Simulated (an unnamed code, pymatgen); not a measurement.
# Indexing a powder pattern

Radiation: Cu Kα1 X-rays, λ = 1.54056 Å. One phase. It contains Se, Ga, Zn and S. Its calculated density is 4.94 g/cm³.

The pattern is calculated, not measured: kinematic powder X-ray diffraction, neutral independent atoms without anomalous dispersion, Lorentz-polarisation factor of an unpolarised beam without monochromator (pymatgen; no thermal factor). In this Laue class inequivalent planes fall at the same angle; a line is named by one strong member, which may differ between radiations. Listed are lines of intensity 1 or more between 5° and 60°.

| 2θ (°) | I |
| --- | --- |
| 7.009 | 57.1 |
| 14.045 | 6.8 |
| 21.135 | 55.6 |
| 27.019 | 34.3 |
| 27.332 | 83.5 |
| 28.307 | 18.5 |
| 28.550 | 38.7 |
| 29.434 | 10.7 |
| 31.680 | 48.7 |
| 33.014 | 29.2 |
| 35.595 | 5.4 |
| 36.037 | 29.6 |
| 37.702 | 22.5 |
| 41.293 | 37.4 |
| 43.035 | 2.4 |
| 43.204 | 22.2 |
| 47.227 | 6.4 |
| 47.542 | 100.0 |
| 48.120 | 3.9 |
| 49.331 | 66.1 |
| 49.823 | 1.9 |
| 50.671 | 1.1 |
| 52.570 | 27.4 |
| 53.708 | 13.9 |
| 55.535 | 4.3 |
| 55.708 | 11.0 |
| 56.257 | 14.9 |
| 56.396 | 5.7 |
| 56.909 | 1.6 |
| 58.261 | 8.2 |
| 58.556 | 1.9 |
| 59.097 | 5.1 |

**Task.** Index the lines, give the cell and say what the absences tell of the space group.

A cell with hexagonal axes accounts for every line: 1/d² = 4(h² + hk + k²)/(3a²) + l²/c². Least squares over the listed lines gives 4/(3a²) = 0.091278 and 1/c² = 0.000700 Å⁻².

| 2θ (°) | 1/d² obs | hkl | 1/d² calc |
| --- | --- | --- | --- |
| 7.009 | 0.00630 | 003 | 0.00630 |
| 14.045 | 0.02519 | 006 | 0.02519 |
| 21.135 | 0.05669 | 009 | 0.05668 |
| 27.019 | 0.09198 | 101 | 0.09198 |
| 27.332 | 0.09408 | 012 | 0.09408 |
| 28.307 | 0.10077 | 0 0 12 | 0.10077 |
| 28.550 | 0.10247 | 104 | 0.10247 |
| 29.434 | 0.10877 | 015 | 0.10877 |
| 31.680 | 0.12557 | 107 | 0.12557 |
| 33.014 | 0.13606 | 018 | 0.13607 |
| 35.595 | 0.15746 | 0 0 15 | 0.15746 |
| 36.037 | 0.16126 | 1 0 10 | 0.16126 |
| 37.702 | 0.17595 | 0 1 11 | 0.17595 |
| 41.293 | 0.20954 | 1 0 13 | 0.20955 |
| 43.035 | 0.22674 | 0 0 18 | 0.22674 |
| 43.204 | 0.22844 | 0 1 14 | 0.22844 |
| 47.227 | 0.27043 | 1 0 16 | 0.27043 |
| 47.542 | 0.27384 | 110 | 0.27383 |
| 48.120 | 0.28014 | 113 | 0.28013 |
| 49.331 | 0.29352 | 0 1 17 | 0.29352 |
| 49.823 | 0.29903 | 116 | 0.29903 |
| 50.671 | 0.30862 | 0 0 21 | 0.30862 |
| 52.570 | 0.33051 | 119 | 0.33052 |
| 53.708 | 0.34391 | 1 0 19 | 0.34391 |
| 55.535 | 0.36581 | 021 | 0.36581 |
| 55.708 | 0.36791 | 202 | 0.36791 |
| 56.257 | 0.37461 | 1 1 12 | 0.37461 |
| 56.396 | 0.37631 | 024 | 0.37631 |
| 56.909 | 0.38261 | 205 | 0.38261 |
| 58.261 | 0.39940 | 027 | 0.39940 |
| 58.556 | 0.40309 | 0 0 24 | 0.40309 |
| 59.097 | 0.40990 | 208 | 0.40990 |

Cell: a = 3.8220 Å, c = 37.8016 Å; volume 478.2 Å³.

All indices obey -h+k+l=3n, so the lattice is rhombohedrally centred (R). The space group sets no further condition on zones or rows. Absences alone leave R3, R-3, R32, R3m and R-3m; intensities must choose among them.

The cell's mass is ρV/1.6605 = 1421 u, which 3 × ZnGa2Se3S (473.80 u each) matches.

Structure used (ZnGa2Se3S, R3m (no. 160)):

| site | atom | x | y | z |
| --- | --- | --- | --- | --- |
| 3a | Se | 0 | 0 | 0.2938 |
| 3a | Se | 2/3 | 1/3 | 0.0339 |
| 3a | Se | 0 | 0 | 0.1253 |
| 3a | Ga | 0 | 0 | 0.2307 |
| 3a | Ga | 0 | 0 | 0.0003 |
| 3a | Zn | 2/3 | 1/3 | 0.1035 |
| 3a | S | 2/3 | 1/3 | 0.2078 |

The structure is made up (other elements in a known structure type) and was relaxed with DFT (r2SCAN) in that symmetry; it need not be stable.

Measured cost of the runs behind these results (ZnGa2Se3S), all on 4 threads of Arm Neoverse V1, shared host:

| program | run | level | atoms | k-mesh | cutoff | wall time |
| --- | --- | --- | --- | --- | --- | --- |
| pymatgen | X-ray powder pattern | – | – | – | – | 1.7 s |
| unnamed code | cell relaxation | r2SCAN | 7 | 8×8×8 | 500 eV | 3.4 min |

[A formula made up here can match a known compound.]
